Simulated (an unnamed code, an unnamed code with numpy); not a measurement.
# AlN: Seebeck coefficient, 600 K against p-type doping, fitted and tested on a withheld row

The structure was built from a prototype and need not be the compound's stable phase.

System: AlN, 1 Al and 1 N in the cell, space group Fm-3m. Cell as run: a = 2.854, b = 2.854, c = 2.854 Å, angles 60.0, 60.0, 60.0°, 2 atoms. From the study “AlN: band edges, effective masses and transport”.

Method: DFT r2SCAN, scalar-relativistic, plane waves, PAW; PAW set soft_1 (unnamed code). Settings shared by all rows: cutoff 600 eV. Semilocal functionals usually give gaps that are too small, and light masses that are too light along with them. Without spin–orbit coupling the valence top is threefold; the coupling would split off one band and change the heavy-hole masses.

Boltzmann transport in rigid bands with a constant relaxation time, without phonon drag. Mean of the diagonal.

Computed values, one withheld:

```csv
p-type doping (cm⁻³),"Seebeck coefficient, 600 K (μV/K)"
1.000e17,932.2
1.000e18,733.8
3.000e18,639.1
1.000e19,?
3.000e19,441.0
1.000e20,338.1
3.000e20,245.7
1.000e21,150.2
```

**Question.** Choose a law, fit it, and give the withheld Seebeck coefficient, 600 K (p-type doping = 1.000e19 cm⁻³).

**Law.** For a non-degenerate semiconductor the Seebeck coefficient moves by (k/e) ln 10 = 198 μV/K for each decade of carriers, a straight line in log10 n. Only rows with |S| over 200 μV/K (a picked bound, near the onset of degeneracy) and past any maximum of |S| are used. In symbols, S = c0 + c1 log10 n, with Seebeck coefficient, 600 K in μV/K.

**Fit.** Least squares on 6 rows: the means are 18.9052 for log10 n and 554.983 for the value; the sums about the means are Sxx = 8.62863 and Sxy = -1705.31. So c1 = Sxy/Sxx = -197.634 and c0 = 554.983 − c1 × 18.9052 = 4291.28.

| p-type doping (cm⁻³) | log10 n | computed | fit | computed − fit |
| --- | --- | --- | --- | --- |
| 1.000e17 | 17 | 932.2 | 931.50 | 0.70 |
| 1.000e18 | 18 | 733.8 | 733.87 | -0.07 |
| 3.000e18 | 18.477 | 639.1 | 639.60 | -0.50 |
| 3.000e19 | 19.477 | 441.0 | 441.96 | -0.96 |
| 1.000e20 | 20 | 338.1 | 338.60 | -0.50 |
| 3.000e20 | 20.477 | 245.7 | 244.33 | 1.37 |

The slope is -198 μV/K a decade, 100 % of the non-degenerate 198.

**Prediction.** At p-type doping = 1.000e19 cm⁻³, log10 n = 19, so the law predicts 536.23 μV/K. The computed value is 535.5 μV/K, 0.73 below the prediction (0.1 % of it). The row lies between fitted rows, so this is an interpolation. The miss is about equal to the rms residual of the fit, 0.80.

Wall times in the study that this comes from, which may hold more runs than are used here (unnamed code, r2SCAN, AlN, 2 atoms, k-mesh 8×8×8, cutoff 600 eV), all on 4 threads of Intel Xeon at 2.50GHz (Skylake/Cascade Lake), shared host:

| run | dense mesh | runs | wall time |
| --- | --- | --- | --- |
| SCF | – | 1 | 1.6 s |
| cell relaxation | – | 2 | 3.5 to 5.1 s each |
| SCF, dense-mesh levels and bands, from a saved state | 18×18×18 | 1 | 3.1 s |
| SCF and states at listed k-points, from a saved state | – | 1 | 2.3 s |

Each time is that of one step. Some steps read the files of earlier runs, which need not all be listed here.

[Launcher and loader lines and one remark on files are left out of these logs.]

[Logs are printed without paths, hosts, clocks, repeated set-up lines and the standing remarks that a program may print on its own settings, such as how far it seeks lower states.]

[Hosts, paths, dates, database ids (printed as entryN), source tags and the programs' standing remarks are cut or masked in the printed files.]
